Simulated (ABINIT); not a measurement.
Computed results, one entry a study.

## RbH3Pb (Pm-3m): from the cell to the phonon bands

The structure is cubic, space group Pm-3m (No. 221). The conventional cell has a = 4.685 Å, b = 4.685 Å, c = 4.685 Å, α = 90.00°, β = 90.00°, γ = 90.00°. Rb has 12 H at 3.31 Å nearest. Nearest to Pb lie 6 H at 2.34 Å. Nearest to H lie 2 Pb at 2.34 Å and 4 Rb at 3.31 Å and 8 H at 3.31 Å. Farther neighbours are not listed.

```xyz
5
Lattice="4.6848 0.0000 0.0000 0.0000 4.6848 0.0000 0.0000 0.0000 4.6848" Properties=species:S:1:pos:R:3 pbc="T T T"
Rb    0.0000    0.0000    0.0000
Pb    2.3424    2.3424    2.3424
H     2.3424    2.3424    0.0000
H     2.3424    0.0000    2.3424
H     0.0000    2.3424    2.3424
```

```
method                                                                                  : DFT PBE, scalar-relativistic, plane waves, PseudoDojo norm-conserving pseudopotentials
program                                                                                 : ABINIT 10.8.3
settings of one run                                                                     : cutoff 32 Ha, 4×4×4 k-mesh, nonlocal form spherical harmonics, fixed occupations, tolvrs 1.00e-10, 2×2×2 q-mesh
notes                                                                                   : The structure was built from a prototype and need not be the compound’s stable phase. The program’s warnings: ASR/=0 not allowed with q/=0 => ASR reset to 0 locally 
. The field response is not converged in its k mesh. ε∞, the Born charges and what follows from them are probably not converged in the k mesh. The most unstable solved mode lies at the zone centre, but modes at other wavevectors are imaginary too, so the distortion may enlarge the cell. These are harmonic frequencies at zero temperature: anharmonic shifts and linewidths and thermal expansion are left out. Spin-orbit coupling is left out, which can matter for the heavy elements here.
space group after relaxation                                                            : Pm-3m
volume per atom                                                                         : 20.6 Å³
highest optical zone-centre mode (no LO-TO term)                                        : 289.3 cm⁻¹
lowest optical zone-centre mode                                                         : -1071 cm⁻¹
highest mode moved by the LO-TO term (probably not converged in the k mesh)             : 539.8 cm⁻¹
mean high-frequency dielectric constant (probably not converged in the k mesh)          : 124.3
largest Born charge in size (third of the trace) (probably not converged in the k mesh) : 7.09 e
q mesh                                                                                  : 2×2×2
lowest mode on the q mesh (acoustic ones at the zone centre apart)                      : -1071 cm⁻¹
imaginary modes on the q mesh                                                           : yes
```

RbH3Pb (Pm-3m) is unstable: a mode solved on the 2×2×2 mesh is imaginary, 1071i cm⁻¹; its spectrum reaches 1059 cm⁻¹. At the PBE level the optical modes of RbH3Pb (Pm-3m) at the zone centre (no LO-TO term) run from 1071i to 289 cm⁻¹, so the structure is a saddle point, with 3 modes beyond 10i cm⁻¹ there.

Wall times in the study that this comes from, which may hold more runs than are used here (ABINIT, PBE, RbH3Pb, 5 atoms, k-mesh 4×4×4), on shared hosts:

| run | cutoff | q-mesh | hardware | runs | wall time |
| --- | --- | --- | --- | --- | --- |
| single point | 32 Ha | – | 8 MPI ranks of Arm Neoverse V1 | 2 | 13 to 16 s each |
| relax cell and atoms | 32 Ha | – | 8 MPI ranks of Arm Neoverse V1 | 2 | 17 to 87 s each |
| relax cell and atoms | 40 Ha | – | 8 MPI ranks of Arm Neoverse V1 | 1 | 37 s |
| non-self-consistent bands | 32 Ha | – | 8 MPI ranks of Arm Neoverse V1 | 1 | 7.2 s |
| zone-centre linear response | 32 Ha | – | 8 MPI ranks of Arm Neoverse V1 | 1 | 2 min |
| phonons by linear response | 32 Ha | 2×2×2 | 8 MPI ranks of Arm Neoverse V1 | 1 | 6.4 min |
| phonon dispersion | 32 Ha | 2×2×2 | 1 thread of Arm Neoverse V1 | 1 | 5.1 s |
| phonon density of states | 32 Ha | 2×2×2 | 1 thread of Arm Neoverse V1 | 1 | 27 s |
| zone-centre analysis | 32 Ha | – | 1 thread of Arm Neoverse V1 | 1 | 0.5 s |

Each time is that of one step. Some steps read the files of earlier runs, which need not all be listed here.

[Host names and launcher messages were left out of these logs when they were recorded.]

[Logs are printed without paths, hosts, clocks, repeated set-up lines and the standing remarks that a program may print on its own settings, such as how far it seeks lower states.]

[Hosts, paths, dates, database ids (printed as entryN), source tags and the programs' standing remarks are cut or masked in the printed files.]
